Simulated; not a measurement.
# Ga(1−x)In(x)As (zinc blende start): ordered cells across the composition range, part 2 of 2

Aim: how do volume and zone-centre modes change with x in Ga(1−x)In(x)As (zinc blende start)?

DFT LDA, scalar-relativistic, plane waves, PAW; PAW set soft_1.

So far, highest mode at the zone centre of this cell (no LO-TO term) (cm⁻¹): step 4 (zone-centre modes of the member: x = 0) 269; step 7 (modes of this member: x = 1) 216.

## Step 8: First relaxation: x = 0.5

The cell for x = 0.5 and its atoms are relaxed from a typed start.

System of this step: InGaAs2. The structure is tetragonal, space group P-4m2 (No. 115). The conventional cell has a = 4.140 Å, b = 4.140 Å, c = 5.855 Å, α = 90.00°, β = 90.00°, γ = 90.00°. Nearest to Ga lie 4 As at 2.54 Å. As has 2 Ga at 2.54 Å and 2 In at 2.54 Å nearest. Nearest to In lie 4 As at 2.54 Å. Farther neighbours are not listed.

Input file input.yaml:

```yaml
crystal:
  lattice:
    - [5.855, 0.0, 0.0]
    - [0.0, 5.855, 0.0]
    - [0.0, 0.0, 5.855]
  atoms:
    - { symbol: Ga, position: [0.5, 0.0, 0.5] }
    - { symbol: Ga, position: [0.0, 0.5, 0.5] }
    - { symbol: As, position: [0.25, 0.25, 0.25] }
    - { symbol: As, position: [0.75, 0.75, 0.25] }
    - { symbol: As, position: [0.75, 0.25, 0.75] }
    - { symbol: As, position: [0.25, 0.75, 0.75] }
    - { symbol: In, position: [0.0, 0.0, 0.0] }
    - { symbol: In, position: [0.5, 0.5, 0.0] }
kpoints:
  mp_grid: { grid: [6, 6, 6], shift: [0.5, 0.5, 0.5] }
hamiltonian:
  xc: lda
  pseudopotentials: { kind: paw, paw: { folder: soft_1 }, xc_functional: pbe }
scf:
  occupations: { method: gaussian, width: 0.02 }
output:
  forces: true
  stress: true
  eigenvalues: true
relax:
  adjacent_minimum: "off"
  f_tol: 0.004
  max_steps: 80
  cell: { stress_tol: 0.04 }
```

Command:

```
> dft run input.yaml --threads 8 --pin off --max-ram 16384MiB --backend cpu --events-out ev --progress --plain --runs-dir out
```

Numbers of over 12 decimals in the logs are rounded to 6 here.

What it wrote:

```text
[...]
Crystal: 8 atoms, lattice volume = 200.715 Å³
Basis set: ecut = 420 eV, 3887 PW (Γ)
Bands: 68, of which v1, the nominal top of the filled ones, is band 56 counted from 1 (55 counted from 0)
Symmetry: 16 space group operations
[...]
k-points: 18 of 216 (time reversal used)
[...]
- [5.800189, 0.0, 0]
    - [0, 5.800189, 0]
    - [0, 0, 5.845644]
  atoms:
    - { symbol: Ga, position: [0.5, 0, 0.5] }
    - { symbol: Ga, position: [0, 0.5, 0.5] }
    - { symbol: As, position: [0.25, 0.25, 0.269858] }
    - { symbol: As, position: [0.750000, 0.750000, 0.269858] }
    - { symbol: As, position: [0.750000, 0.25, 0.730142] }
    - { symbol: As, position: [0.25, 0.750000, 0.730142] }
    - { symbol: In, position: [0, 0, 0] }
    - { symbol: In, position: [0.5, 0.5, 0] }
[key lines of the parts left out:]
SCF converged after 6 iterations
Free energy (F): -37425.057506 eV
Fermi energy:    8.124624 eV
P = ⅓ Tr σ = -0.0026 GPa (-0.026 kbar)
```

Run time: 24 s. Hardware: 8 threads of Arm Neoverse V2, shared host; peak memory 0.86 GiB; 2.9 min of CPU time.

The steps of the relaxation:

```tsv
step	energy less that of the first step (eV)	largest force component (eV/Å)	pressure (GPa)	volume (Å³)
1	0.0000	1.3080	-0.46	200.72
2	-0.2607	0.5268	-0.83	199.02
3	-0.3160	0.0160	-0.29	197.53
4	-0.3177	0.0074	-0.01	196.68
5	-0.3178	0.0001	0.00	196.66
6*	-0.3172	0.0001	0.00	196.66
```

Relaxation steps marked * repeat the geometry before them on a plane-wave basis chosen anew for their cell, so energy and pressure can jump there.

The run keeps the 16 symmetry operations that it works with, so distortions that break them were not tested.

```tsv
cell as run	before	after	change
a (Å)	5.855	5.800	-0.9 %
b (Å)	5.855	5.800	-0.9 %
c (Å)	5.855	5.846	-0.2 %
volume (Å³/atom)	25.09	24.58	-2.0 %
```

The atoms that moved most (Å, as changes of fractional coordinates times the final cell):

```tsv
atom	dx	dy	dz	length
As3	0.000	0.000	0.116	0.116
As4	0.000	0.000	0.116	0.116
As5	0.000	0.000	-0.116	0.116
As6	0.000	0.000	-0.116	0.116
```

The relaxation ends at 24.58 Å³/atom.

The cell shrank by 2.0 % in volume. First to last step the energy falls by 0.317 eV, across changes of basis; the largest move, 0.12 Å, is that of As3 and 3 other atoms alike.

## Step 9: A member of the series: x = 0.5

The relaxation for x = 0.5 is finished with tight tolerances.

input.yaml, the sections that differ from step 8:

```yaml
crystal:
  lattice:
    - [5.8001887198, 0.0, 0.0]
    - [0.0, 5.8001887198, 0.0]
    - [0.0, 0.0, 5.8456439947]
  atoms:
    - { symbol: Ga, position: [0.5, 0.0, 0.5] }
    - { symbol: Ga, position: [0.0, 0.5, 0.5] }
    - { symbol: As, position: [0.25, 0.25, 0.2698583092] }
    - { symbol: As, position: [0.75, 0.75, 0.2698583092] }
    - { symbol: As, position: [0.75, 0.25, 0.7301416908] }
    - { symbol: As, position: [0.25, 0.75, 0.7301416908] }
    - { symbol: In, position: [0.0, 0.0, 0.0] }
    - { symbol: In, position: [0.5, 0.5, 0.0] }
scf:
  occupations: { method: fixed }
relax:
  adjacent_minimum: "off"
  f_tol: 0.001
  max_steps: 60
  cell: { stress_tol: 0.01 }
# kpoints, hamiltonian, output: as in step 8
```

What it wrote:

```text
[...]
Crystal: 8 atoms, lattice volume = 196.660 Å³
Basis set: ecut = 420 eV, 3887 PW (Γ)
Bands: 68, of which v1, the nominal top of the filled ones, is band 56 counted from 1 (55 counted from 0)
Symmetry: 16 space group operations
[...]
k-points: 18 of 216 (time reversal used)
[...]
- [0.0, 5.8001887198, 0.0]
    - [0.0, 0.0, 5.8456439947]
  atoms:
    - { symbol: Ga, position: [0.5, 0.0, 0.500000] }
    - { symbol: Ga, position: [0.0, 0.5, 0.500000] }
    - { symbol: As, position: [0.25, 0.25, 0.269858] }
    - { symbol: As, position: [0.75, 0.75, 0.269858] }
    - { symbol: As, position: [0.75, 0.25, 0.730142] }
    - { symbol: As, position: [0.25, 0.75, 0.730142] }
    - { symbol: In, position: [0.0, 0.0, 0.0] }
    - { symbol: In, position: [0.5, 0.5, 0.0] }
[key lines of the parts left out:]
SCF converged after 6 iterations
Free energy (F): -37425.057506 eV
Fermi energy:    7.711540 eV
P = ⅓ Tr σ = -0.0026 GPa (-0.026 kbar)
```

Elapsed: 8.4 s, on 8 threads; peak memory 0.84 GiB.

Little changed from the start: no atom moved by 0.005 Å and no cell edge by 0.1 %.

The largest force component left is 0.12 meV/Å.

## Step 10: Modes of this member: x = 0.5

The zone-centre modes follow for x = 0.5. This cell is a multiple of the primitive cell of the parent lattice, whose zone-edge modes fold onto its centre.

input.yaml, as its differences from that of step 9:

```diff
@@ -22,9 +22,4 @@
 output:
-  forces: true
-  stress: true
   eigenvalues: true
-relax:
-  adjacent_minimum: "off"
-  f_tol: 0.001
-  max_steps: 60
-  cell: { stress_tol: 0.01 }
+phonons:
+  method: dfpt
```

What it wrote:

```text
[...]
Crystal: 8 atoms, lattice volume = 196.660 Å³
Basis set: ecut = 420 eV, 3887 PW (Γ), exchange–correlation on 80×80×80 points (8 copies of the dense FFT grid, shifted against one another)
Bands: 68, of which v1, the nominal top of the filled ones, is band 56 counted from 1 (55 counted from 0)
Symmetry: 16 space group operations
k-points: 108 of 216 (irreducible under 1 space group operation, time reversal used)
[...]
k-point 107: bands = [... 52 lower, 5.7828, 5.9673, 6.4615, 6.5609, 9.7713, 10.2050, 10.5890, 10.6301, ... 8 higher]
[...]
k mesh reduced under 1 symmetry operation, with k and −k counted as one. Each operation leaves every solved perturbation unchanged. A smaller set is not used because it would not reduce the number of displacements times k-points to solve
  ASR residual: 1.364e-4 → 0.000e0 eV/Å²; symmetrization residual: 5.194e-5 eV/Å²
[...]
[key lines of the parts left out:]
SCF converged after 12 iterations
Free energy (F): -37425.057509 eV
Fermi energy:    7.711541 eV
```

Wall time 2.8 min (8 threads); peak memory 4.5 GiB.

Without the LO-TO term. Patterns of degenerate modes are one choice out of their space. Modes at Γ, with each element's share of the kinetic energy:

```tsv
mode	frequency (cm⁻¹)	Ga %	As %	In %
1	0.0	21	45	34
2	0.0	21	45	34
3	0.0	21	45	34
4	51.3	0	34	66
5	59.9	19	34	46
6	59.9	19	34	46
7	60.0	31	38	32
8	60.0	31	38	32
9	73.5	60	40	0
10	196.0	30	10	61
11	198.8	39	12	49
12	198.8	39	12	49
13	201.7	0	100	0
14	207.9	0	100	0
15	211.2	0	100	0
16	224.0	0	67	33
17	224.0	0	67	33
18	228.2	40	60	0
19	232.8	0	66	34
20	235.2	42	54	5
21	235.2	42	54	5
22	244.6	48	51	1
23	244.6	48	51	1
24	246.9	49	46	5
```

Without the field, and with the three translations set apart, the lowest mode of the cell is real, 51.3 cm⁻¹, and the highest lies at 246.9 cm⁻¹.

For the highest mode at the zone centre of this cell (no LO-TO term), step 4 gave 269 cm⁻¹; this run, with InGaAs2 and x 0.5, gives 247 cm⁻¹ (-8 %).

## Step 11: All members side by side

The members are set side by side, also those not shown above.

One ordering for each x; the mixing energy is counted from the straight line between the two end members. Cells along the composition range:

```tsv
x	space group	mixing energy (meV/atom)	volume (Å³/atom)	first cell vector (Å)	third cell vector (Å)
0	F-43m	0	21.99	5.603	5.603
0.25	P-43m	17.55	23.28	5.711	5.711
0.5	P-4m2	20.23	24.58	5.8	5.846
0.75	P-43m	13.24	25.93	5.92	5.92
1	F-43m	0	27.35	6.026	6.026
```

Levels at the zone centre of the cell, translations apart; modes folded in from the zone edge are among them, so a column need not follow one mode. Zone-centre values along the composition range:

```tsv
x	lowest level (cm⁻¹)	highest level (cm⁻¹)
0	75.38	268.7
0.25	61.06	256
0.5	51.33	246.9
0.75	50.14	235.3
1	49.77	215.9
```

## Step 12: Summary of results

* members: 5
* highest level (no LO-TO term), x = 0: 268.7 cm⁻¹
* highest level (no LO-TO term), x = 1: 215.9 cm⁻¹

The volume departs from the straight line between the end members by at most -0.35 %, at x = 0.5. The mixing energy is largest in size at x = 0.5, +20.2 meV/atom, so these ordered cells lie above the separated end members at zero temperature. A cell of 8 atoms repeats one ordering, while a real alloy is disordered, so its lines broaden and gaps and mixing energies differ. These are harmonic frequencies at zero temperature: anharmonic shifts, linewidths and thermal expansion are left out. The PAW files were made for PBE; the program adapts parts of them to the functional of the run, but their partial waves stay those of PBE, an approximation that was not tested in this session. The k mesh is shifted off Γ, so the gap on the mesh misses a band edge that lies there.

[Logs are printed without paths, hosts, clocks, repeated set-up lines and the standing remarks that a program may print on its own settings, such as how far it seeks lower states.]

[Hosts, paths, dates, database ids (printed as entryN), source tags and the programs' standing remarks are cut or masked in the printed files.]
